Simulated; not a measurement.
**From contact to tunnelling in a linear Rb chain**

Aim: how does the conductance of a linear Rb chain fall as one bond is opened?

Program: an electronic-structure code. Level of theory: DFT LDA, plane waves, PAW; relaxation of a chain's period, in the first sound run; inputs show where later runs differ. Results are calculated unless marked as measured.

### 1. Starting point

The cell holds 1 atom: 1 Rb. Its edges and angles: a = 7.500 Å, b = 7.500 Å, c = 4.092 Å, α = 90.0°, β = 90.0°, γ = 90.0°. Vacuum lies along a and b. The structure's axis is c.

### 2. Relaxing the period

Band widths follow the bond lengths, so the chain is relaxed first. The atoms and the third cell vector are free; the box across stays fixed as vacuum. Moments are seeded so that a magnetic state can form if it lies lower. A Fermi-Dirac smearing is set since the result may be a metal. The pressure printed is a third of the stress's trace over the whole box, vacuum included; only the stress along the axis is relaxed.

Contents of input.yaml:

```yaml
crystal:
  lattice:
    - [7.5, 0.0, 0.0]
    - [0.0, 7.5, 0.0]
    - [0.0, 0.0, 4.092]
  atoms:
    - { symbol: Rb, position: [0.5, 0.5, 0.0], spin: 0.5 }
magnetization:
  spin_polarized: true
kpoints:
  mp_grid: { grid: [1, 1, 20] }
scf:
  occupations: { method: fermi_dirac, width: 0.05 }
hamiltonian:
  xc: lda
relax:
  cell: { fix: [a, b, alpha, beta, gamma] }
  max_steps: 60
```

On the command line:

```console
> dft run input.yaml --threads 4 --pin off --max-ram 8192MiB --backend cpu --events-out ev --progress --plain --runs-dir out
```

Numbers of over 12 decimals in the logs are rounded to 6 here.

Log:

```text
Engine: dft, aarch64-unknown-linux-gnu
Pseudopotentials: kind: paw
Pseudopotential: Rb, paw, valence charge 9, recommended cutoff 420 eV (normal), Rb.paw
Functional definition: SPW92
  exchange = slater_x
  correlation = pw_c
Crystal: 1 atoms, lattice volume = 230.175 Å³
Basis set: ecut = 420 eV, 4493 PW (Γ)
Bands: 9, of which v1, the nominal top of the filled ones, is band 5 counted from 1 (4 counted from 0)
Symmetry: 16 space group operations
Space group: P4/mmm (ITA 123), of the structure as read, at distance tolerance 6.1e-5 Å
Magnetic group: BNS 123.339 (UNI 999), of the structure as read, at distance tolerance 6.1e-5 Å
k-points: 11 of 20
Non-local potential: Rb, projectors of the file, l = 0: 3, l = 1: 2, l = 2: 2
PAW form: soft (Blöchl's): semilocal exchange-correlation on the pseudo side does not see the compensation charge
PAW frozen core: Rb, regenerated for the run's functional, and the local potential with it (the file was generated under x = pbe(κ = 0.804, μ = 0.219515), c = pbe(β = 0.066725))
PAW one-centre angular grid: Rb, 110 points (default); XC on 64 Gauss nodes
Initial density: superposition of atomic densities (neutral atoms: chi_scale 0, normalization atom)
Starting moments: Σ|m| = 0.5 μB on 1 of 1 site
Initial wavefunctions: pseudopotential atomic-orbital guess
Functional: x = slater, c = lda
iter 1 solved again at ethr=2.76e-4 eV; its pass at ethr=3.10e-3 eV (dr2=2.49e-2 eV) is discarded
SCF iter   1: F=—  HF=-3170.529036 eV  |F-HF|=—  |Δ(HF+E_count)|=         —  Δρ=6.01e-3 (↑6.01e-3 ↓4.86e-3)  dr2=2.27e-2  dr2_m=6.06e-2  M=0.034 μB ∫|m|=0.037 μB  β_m=0.30  ethr=2.76e-4  ⟨swp⟩=1.0  Hψ=2038  notcnv=0
preconditioner: auto → LDOS  [metal: Δε(μ)=0.067 eV  Ē_g=2.766 eV  σ=0.050 eV  W_gap=0.32  n_scr=10 (ndim 8)  ℏωp=2.4 eV  f_vac=0.327  D(μ)=0.94/eV (n_scr^D=4)]
spin=Collinear: LDOS preconditioning applied to the charge; magnetization (m = ρ↑ − ρ↓) channel mixes plain (no charge-response kernel on spin).
SCF iter   2: F=—  HF=-3170.545963 eV  |F-HF|=—  |Δ(HF+E_count)|=   1.69e-2  Δρ=4.23e-3 (↑4.23e-3 ↓3.49e-3)  dr2=1.26e-2  dr2_m=3.05e-2  M=0.026 μB ∫|m|=0.029 μB  β_m=0.30  ethr=2.52e-4  ⟨swp⟩=1.5  Hψ=210  notcnv=0
SCF iter   3: F=—  HF=-3170.554613 eV  |F-HF|=—  |Δ(HF+E_count)|=   8.65e-3  Δρ=2.87e-3 (↑2.54e-3 ↓2.87e-3)  dr2=8.77e-4  dr2_m=1.53e-2  M=0.020 μB ∫|m|=0.022 μB  β_m=0.30  ethr=1.40e-4  ⟨swp⟩=3.3  Hψ=424  notcnv=0
SCF iter   4: F=—  HF=-3170.559423 eV  |F-HF|=—  |Δ(HF+E_count)|=   4.81e-3  Δρ=1.96e-3 (↑1.88e-3 ↓1.96e-3)  dr2=2.10e-4  dr2_m=7.75e-3  M=0.016 μB ∫|m|=0.017 μB  β_m=0.30  ethr=9.74e-6  ⟨swp⟩=1.9  Hψ=246  notcnv=0
SCF iter   5: F=—  HF=-3170.561917 eV  |F-HF|=—  |Δ(HF+E_count)|=   2.49e-3  Δρ=1.37e-3 (↑1.37e-3 ↓1.35e-3)  dr2=2.67e-5  dr2_m=3.91e-3  M=0.013 μB ∫|m|=0.013 μB  β_m=0.30  ethr=2.33e-6  ⟨swp⟩=2.5  Hψ=298  notcnv=0
SCF iter   6: F=—  HF=-3170.563066 eV  |F-HF|=—  |Δ(HF+E_count)|=   1.15e-3  Δρ=9.69e-4 (↑9.69e-4 ↓9.68e-4)  dr2=8.03e-7  dr2_m=1.98e-3  M=0.010 μB ∫|m|=0.010 μB  β_m=0.30  ethr=2.97e-7  ⟨swp⟩=2.0  Hψ=288  notcnv=0
SCF iter   7: F=—  HF=-3170.563668 eV  |F-HF|=—  |Δ(HF+E_count)|=   6.02e-4  Δρ=6.89e-4 (↑6.89e-4 ↓6.89e-4)  dr2=4.20e-7  dr2_m=1.00e-3  M=0.008 μB ∫|m|=0.008 μB  β_m=0.30  ethr=8.93e-9  ⟨swp⟩=2.8  Hψ=359  notcnv=0
Mixer restart at iter 7: flushing history
spin-set hold released at iteration 7 (site moments contracting): the magnetisation degrees of freedom join the quasi-Newton model from the next iteration; the mixer history was flushed
SCF iter   8: F=—  HF=-3170.563974 eV  |F-HF|=—  |Δ(HF+E_count)|=   3.06e-4  Δρ=4.90e-4 (↑4.90e-4 ↓4.90e-4)  dr2=2.44e-7  dr2_m=5.07e-4  M=0.006 μB ∫|m|=0.006 μB  β_m=0.65  ethr=4.67e-9  ⟨swp⟩=2.5  Hψ=328  notcnv=0
SCF iter   9: F=—  HF=-3170.564295 eV  |F-HF|=—  |Δ(HF+E_count)|=   3.21e-4  Δρ=8.43e-6 (↑8.22e-6 ↓8.43e-6)  dr2=8.71e-9  dr2_m=1.46e-7  M=0.001 μB ∫|m|=0.001 μB  β_m=0.82  ethr=1.11e-9  ⟨swp⟩=3.3  Hψ=845  notcnv=0
SCF iter  10: F=—  HF=-3170.564296 eV  |F-HF|=—  |Δ(HF+E_count)|=   1.29e-6  Δρ=3.40e-6 (↑3.22e-6 ↓3.40e-6)  dr2=1.93e-9  dr2_m=2.30e-8  M=0.001 μB ∫|m|=0.001 μB  β_m=0.91  ethr=9.68e-11  ⟨swp⟩=4.0  Hψ=564  notcnv=0
SCF iter  11: F=—  HF=-3170.564296 eV  |F-HF|=—  |Δ(HF+E_count)|=   2.97e-7  Δρ=4.49e-7 (↑3.99e-7 ↓4.49e-7)  dr2=5.15e-11  dr2_m=3.78e-10  M=0.000 μB ∫|m|=0.000 μB  β_m=0.96  ethr=2.15e-11  ⟨swp⟩=4.0  Hψ=515  notcnv=0
SCF iter  12: F=-3170.564296 eV  HF=-3170.564296 eV  |F-HF|=4.55e-13  |Δ(HF+E_count)|=   3.60e-9  Δρ=2.28e-8 (↑2.28e-8 ↓2.27e-8)  dr2=4.13e-12  dr2_m=1.62e-13  M=0.000 μB ∫|m|=0.000 μB  ethr=1.00e-12  ⟨swp⟩=2.6  Hψ=401  notcnv=0
WARN: the starting moments were not kept: the SCF closed with an absolute magnetisation of 1.4e-6 μB, where they sum to 0.5 μB in size (1 site). That is at most 0.1 of that sum. Measured as dr2_m measures the in/out step, that magnetisation stands 6.4e-14 eV from none, at or under the dr2_threshold of 1.0e-7 eV: it is no larger than a step whose dr2_m would equal this threshold. The system may hold no moment; this SC [...]
SCF 1 converged in 12 iterations: F = -3170.564296 eV  dr2 = 4.13e-12
  greatest PAW one-centre occupation: 0.976 electrons in one spin orbital (limit 2), on the Rb atom at site 0 (counted from 0), in its partial waves of l = 0
relax step   1: F+E_penalty+E_count = -3170.56429624 eV  Δ(F+E_penalty+E_count) = +0.000e0 eV  max|allowed force component| = 0.000e0 eV/Å  Δτ_max = 0.0000 Å  P = -0.278 GPa  Ω = 230.175 Å³  fix = [a, b, alpha, beta, gamma]  reactions: a -0.535, b -0.535 GPa  (12 SCF iters, dr2 threshold 1.00e-7 eV, accepted)
Crystal: 1 atoms, lattice volume = 230.980 Å³
Initial density: handed on by an earlier stage of this run
Starting moments: Σ|m| = 0.5 μB on 1 of 1 site; this step starts from the density that it was given
Initial wavefunctions: those handed on with the density
iter 1 solved again at ethr=3.12e-7 eV; its pass at ethr=3.10e-3 eV (dr2=2.80e-5 eV) is discarded
SCF iter   1: F=—  HF=-3170.565440 eV  |F-HF|=—  |Δ(HF+E_count)|=         —  Δρ=2.33e-5 (↑2.33e-5 ↓1.46e-5)  dr2=7.60e-7  dr2_m=6.74e-7  M=-0.000 μB ∫|m|=0.000 μB  β_m=0.30  ethr=3.12e-7  ⟨swp⟩=3.1  Hψ=1884  notcnv=0
preconditioner: auto → LDOS  [metal: Δε(μ)=0.291 eV  Ē_g=2.734 eV  σ=0.050 eV  W_gap=0.50  n_scr=10 (ndim 8)  ℏωp=2.4 eV  f_vac=0.253  D(μ)=1.04/eV (n_scr^D=4)]
spin=Collinear: LDOS preconditioning applied to the charge; magnetization (m = ρ↑ − ρ↓) channel mixes plain (no charge-response kernel on spin).
[...]
SCF iter   4: F=—  HF=-3170.572891 eV  |F-HF|=—  |Δ(HF+E_count)|=   5.62e-7  Δρ=2.28e-6 (↑2.28e-6 ↓2.27e-6)  dr2=1.79e-7  dr2_m=2.87e-9  M=-0.000 μB ∫|m|=0.000 μB  β_m=0.91  ethr=2.79e-8  ⟨swp⟩=1.5  Hψ=211  notcnv=0
iter 5 did not close the SCF: its close was put off for a magnetic moment that had not settled (scf_convergence_deferred on its scf_iter line)
SCF iter   5: F=-3170.572891 eV  HF=-3170.572891 eV  |F-HF|=9.22e-10  |Δ(HF+E_count)|=   2.98e-8  Δρ=5.68e-7 (↑4.40e-7 ↓5.68e-7)  dr2=3.84e-9  dr2_m=6.94e-11  M=0.000 μB ∫|m|=0.000 μB  β_m=0.93  ethr=1.11e-9  ⟨swp⟩=4.0  Hψ=553  notcnv=0
SCF iter   6: F=-3170.572891 eV  HF=-3170.572891 eV  |F-HF|=7.55e-11  |Δ(HF+E_count)|=  1.02e-10  Δρ=1.65e-7 (↑1.65e-7 ↓1.53e-7)  dr2=2.78e-10  dr2_m=5.49e-12  M=0.000 μB ∫|m|=0.000 μB  ethr=4.26e-11  ⟨swp⟩=1.6  Hψ=589  notcnv=0
the starting moments were not kept: the SCF closed with an absolute magnetisation of 4.1e-6 μB, where they sum to 0.5 μB in size (1 site). That is at most 0.1 of that sum. Measured as dr2_m measures the in/out step, that magnetisation stands 6.7e-13 eV from none, at or under the dr2_threshold of 1.0e-7 eV: it is no larger than a step whose dr2_m would equal this threshold.
SCF 3 converged in 6 iterations: F = -3170.572891 eV  dr2 = 2.78e-10
  greatest PAW one-centre occupation: 0.975 electrons in one spin orbital (limit 2), on the Rb atom at site 0 (counted from 0), in its partial waves of l = 0
relax step   3: F+E_penalty+E_count = -3170.57289073 eV  Δ(F+E_penalty+E_count) = -7.449e-3 eV  max|allowed force component| = 0.000e0 eV/Å  Δτ_max = 0.0000 Å  P = -0.329 GPa  Ω = 240.915 Å³  energy of the carried Pulay correction = -2.213e-5 eV  fix = [a, b, alpha, beta, gamma]  reactions: a -0.508, b -0.508 GPa  (6 SCF iters, dr2 threshold 1.00e-7 eV, accepted)
[...]
relax step   4: F+E_penalty+E_count = -3170.57306463 eV  Δ(F+E_penalty+E_count) = -1.739e-4 eV  max|allowed force component| = 0.000e0 eV/Å  Δτ_max = 0.0000 Å  P = -0.335 GPa  Ω = 242.527 Å³  energy of the carried Pulay correction = -2.538e-5 eV  fix = [a, b, alpha, beta, gamma]  reactions: a -0.504, b -0.504 GPa  (7 SCF iters, accepted)
Initial wavefunctions: pseudopotential atomic-orbital guess (no wavefunctions were taken with the density)
iter 1 solved again at ethr=3.98e-5 eV; its pass at ethr=3.10e-3 eV (dr2=3.59e-3 eV) is discarded
SCF iter   1: F=—  HF=-3170.573173 eV  |F-HF|=—  |Δ(HF+E_count)|=         —  Δρ=6.95e-6 (↑6.95e-6 ↓6.95e-6)  dr2=6.17e-8  dr2_m=2.20e-14  M=0.000 μB ∫|m|=0.000 μB  β_m=0.30  ethr=3.98e-5  ⟨swp⟩=2.9  Hψ=2154  notcnv=0
eigensolver tolerance schedule: the retry pair's looser diagonalisation over-reported the residual by 58138.71 of it (diagonalisation noise at an unbounded share of the residual, at the tolerance the schedule requests for it); recorded, not acted on — ethr = c·dr2/N_el stays at c = 1.0e-1
preconditioner: auto → none  [insulator: Δε(μ)=0.264 eV  Ē_g=2.702 eV  σ=0.050 eV  W_gap=0.50  n_scr=10 (ndim 8)  ℏωp=2.4 eV  f_vac=0.249  D(μ)=1.06/eV (n_scr^D=4)  ε∞_Penn≈1.8]
SCF iter   2: F=—  HF=-3170.573097 eV  |F-HF|=—  |Δ(HF+E_count)|=   7.58e-5  Δρ=5.14e-6 (↑5.14e-6 ↓5.14e-6)  dr2=3.76e-8  dr2_m=1.61e-14  M=0.000 μB ∫|m|=0.000 μB  β_m=0.63  ethr=6.85e-10  ⟨swp⟩=3.0  Hψ=392  notcnv=0
SCF iter   3: F=—  HF=-3170.573097 eV  |F-HF|=—  |Δ(HF+E_count)|=   1.78e-8  Δρ=1.26e-6 (↑1.25e-6 ↓1.26e-6)  dr2=1.13e-8  dr2_m=1.29e-14  M=0.000 μB ∫|m|=0.000 μB  β_m=0.53  ethr=4.18e-10  ⟨swp⟩=2.4  Hψ=290  notcnv=0
SCF iter   4: F=—  HF=-3170.573097 eV  |F-HF|=—  |Δ(HF+E_count)|=   2.69e-9  Δρ=6.55e-7 (↑6.52e-7 ↓6.55e-7)  dr2=2.69e-9  dr2_m=7.67e-15  M=0.000 μB ∫|m|=0.000 μB  β_m=0.60  ethr=1.26e-10  ⟨swp⟩=2.0  Hψ=279  notcnv=0
SCF iter   5: F=—  HF=-3170.573097 eV  |F-HF|=—  |Δ(HF+E_count)|=  8.16e-10  Δρ=2.94e-7 (↑2.92e-7 ↓2.94e-7)  dr2=4.60e-10  dr2_m=4.37e-15  M=0.000 μB ∫|m|=0.000 μB  β_m=0.80  ethr=2.99e-11  ⟨swp⟩=2.0  Hψ=271  notcnv=0
SCF iter   6: F=—  HF=-3170.573097 eV  |F-HF|=—  |Δ(HF+E_count)|=  1.32e-10  Δρ=9.50e-8 (↑9.49e-8 ↓9.50e-8)  dr2=4.66e-11  dr2_m=1.44e-15  M=0.000 μB ∫|m|=0.000 μB  β_m=0.85  ethr=5.11e-12  ⟨swp⟩=2.0  Hψ=286  notcnv=0
SCF iter   7: F=-3170.573097 eV  HF=-3170.573097 eV  |F-HF|=2.27e-12  |Δ(HF+E_count)|=  1.23e-11  Δρ=3.21e-8 (↑3.21e-8 ↓3.21e-8)  dr2=5.08e-12  dr2_m=4.43e-16  M=0.000 μB ∫|m|=0.000 μB  ethr=1.00e-12  ⟨swp⟩=4.7  Hψ=830  notcnv=0
the starting moments were not kept: the SCF closed with an absolute magnetisation of 1.9e-9 μB, where they sum to 0.5 μB in size (1 site). That is at most 0.1 of that sum. Measured as dr2_m measures the in/out step, that magnetisation stands 4.4e-19 eV from none, at or under the dr2_threshold of 1.0e-11 eV: it is no larger than a step whose dr2_m would equal this threshold.
SCF 5 converged in 7 iterations: F = -3170.573097 eV  dr2 = 5.08e-12
relax step   5: F+E_penalty+E_count = -3170.57309737 eV  Δ(F+E_penalty+E_count) = -3.274e-5 eV  max|allowed force component| = 0.000e0 eV/Å  Δτ_max = 0.0000 Å  P = -0.335 GPa  Ω = 242.527 Å³  fix = [a, b, alpha, beta, gamma]  reactions: a -0.504, b -0.504 GPa  stress off target by 4.98e-3 GPa on what of the cell is left free  SCF on the basis re-selected at this cell (its energy is not comparable with the rows above)  (7 SCF iters)
basis re-selected at this cell: Δ(F+E_penalty+E_count) = -3.274e-5 eV, ΔP = +0.000 GPa vs the last step (what re-selecting the basis moved, of the pressure what is left beyond the Pulay correction that the steps carried, after the strain that the cell walked since its last selection, with what the two solves' SCF thresholds leave and, on support functions, any second-order correction that the steps lacked; it is no measure of the basis error at this ecutwfc). This SCF's stress stands 4.98e-3 GPa from its target on what of the cell is left free (relax.cell.stress_tol is 5.00e-2 GPa) and its largest allowed force component is 0.00e0 eV/Å (relax.f_tol is 1.00e-2 eV/Å): [rest of the remark cut]
SCF converged after 7 iterations
Magnetization: 0.0000 μB (4.5000 up, 4.5000 down)
Absolute magnetization: 0.0000 μB (∫|ρ↑−ρ↓|, with the PAW one-centre terms)
Spin contamination: 0.0000 ħ² per cell (⟨S²⟩ above its minimum at these occupations)
Per-site moments (μB) at R_I (Å): [(2.0543160962299557e-11, 1.778528)]
Free energy (F): -3170.573097 eV
Harris-Foulkes:  -3170.573097 eV  (|F-HF|=2.27e-12)
Internal energy: -3170.565226 eV  (E = F + TS)
E sigma→0 (E₀):  -3170.569162 eV
Entropy (-TS):   -0.007871 eV (-7.871 meV/atom)
Fermi energy:    -1.214492 eV
--- Per-component energies (eV) ---
  E_band       = -148.585418
  E_kinetic    = 189.793922
  E_local      = -961.258976  (includes V_loc(G=0)·N_el)
  E_nonlocal   = 177.993519
  E_hartree    = 308.962599
  E_xc         = -126.564834
  E_vxc        = -133.128278  (∫ρ·V_xc dr)
  E_paw        = -2523.649159  (= ΣΔE_a)
  E_vpaw       = -39.910767  (= ΣTr[D̂ρ^β])
  E_aug_tail   = -0.000002  (compensation charges beyond the density's cutoff)
  E_ewald      = -236.113555
  E_core_change = 0.271259  (= ΣΔE_core)
  E_smearing   = -0.007871  (= −TS)
  E_closure    = -0.000000  (closes the sum)
  Σ components = -3170.573097   (vs F -3170.573097, Δ=0.00e0)
--- Forces (eV/Å), atoms counted from 1 ---
  atom   1  Rb     0.00000000    -0.00000000     0.00000000
  max |Σ_I F_I| component: 9.86e-31 eV/Å
--- Stress (GPa, compression-positive) ---
       -0.504450       0.000000       0.000000
        0.000000      -0.504450       0.000000
        0.000000       0.000000       0.004981
  P = ⅓ Tr σ = -0.3346 GPa (-3.346 kbar)
--- Relaxed structure (4 steps of the walk, 4 accepted, 1 SCFs on fresh bases) ---
  F+E_penalty+E_count = -3170.57309737 eV   max|allowed force component| = 0.000e0 eV/Å   (the final SCF, on the basis selected at the relaxed cell)
  cell:  # Å, volume = 242.5265 Å³
    - [7.5, 0.0, 0.0]
    - [0.0, 7.5, 0.0]
    - [0.0, 0.0, 4.311583]
  atoms:
    - { symbol: Rb, position: [0.5, 0.5, 0.0] }
```

It took 6.2 s on 4 threads of Arm Neoverse N1, shared host; peak memory 0.38 GiB.

Relaxation path:

| step | energy less that of the first step (eV) | largest force component (eV/Å) | pressure (GPa) | volume (Å³) |
| --- | --- | --- | --- | --- |
| 1 | 0.0000 | 0.0000 | -0.28 | 230.17 |
| 2 | -0.0011 | 0.0000 | -0.28 | 230.98 |
| 3 | -0.0086 | 0.0000 | -0.33 | 240.91 |
| 4 | -0.0088 | 0.0000 | -0.33 | 242.53 |
| 5* | -0.0088 | 0.0000 | -0.33 | 242.53 |

Relaxation steps marked * repeat the geometry before them on a plane-wave basis chosen anew for their cell, so energy and pressure can jump there.

```csv
cell as run,before,after,change
c (Å),4.092,4.312,+5.4 %
```

Final coordinates:

```xyz
1
Lattice="7.5000 0.0000 0.0000 0.0000 7.5000 0.0000 0.0000 0.0000 4.3116" Properties=species:S:1:pos:R:3
Rb    3.7500    3.7500    0.0000
```

This step gave:

| Property | Result |
| --- | --- |
| energy at zero smearing | -3170.5692 eV |
| cell length along the wire | 4.312 Å |

The cell's length comes to 4.312 Å with no moment.

[end of part 1 of 4]

[Logs are printed without paths, hosts, clocks, repeated set-up lines and the standing remarks that a program may print on its own settings, such as how far it seeks lower states.]

[Hosts, paths, dates, database ids (printed as entryN), source tags and the programs' standing remarks are cut or masked in the printed files.]
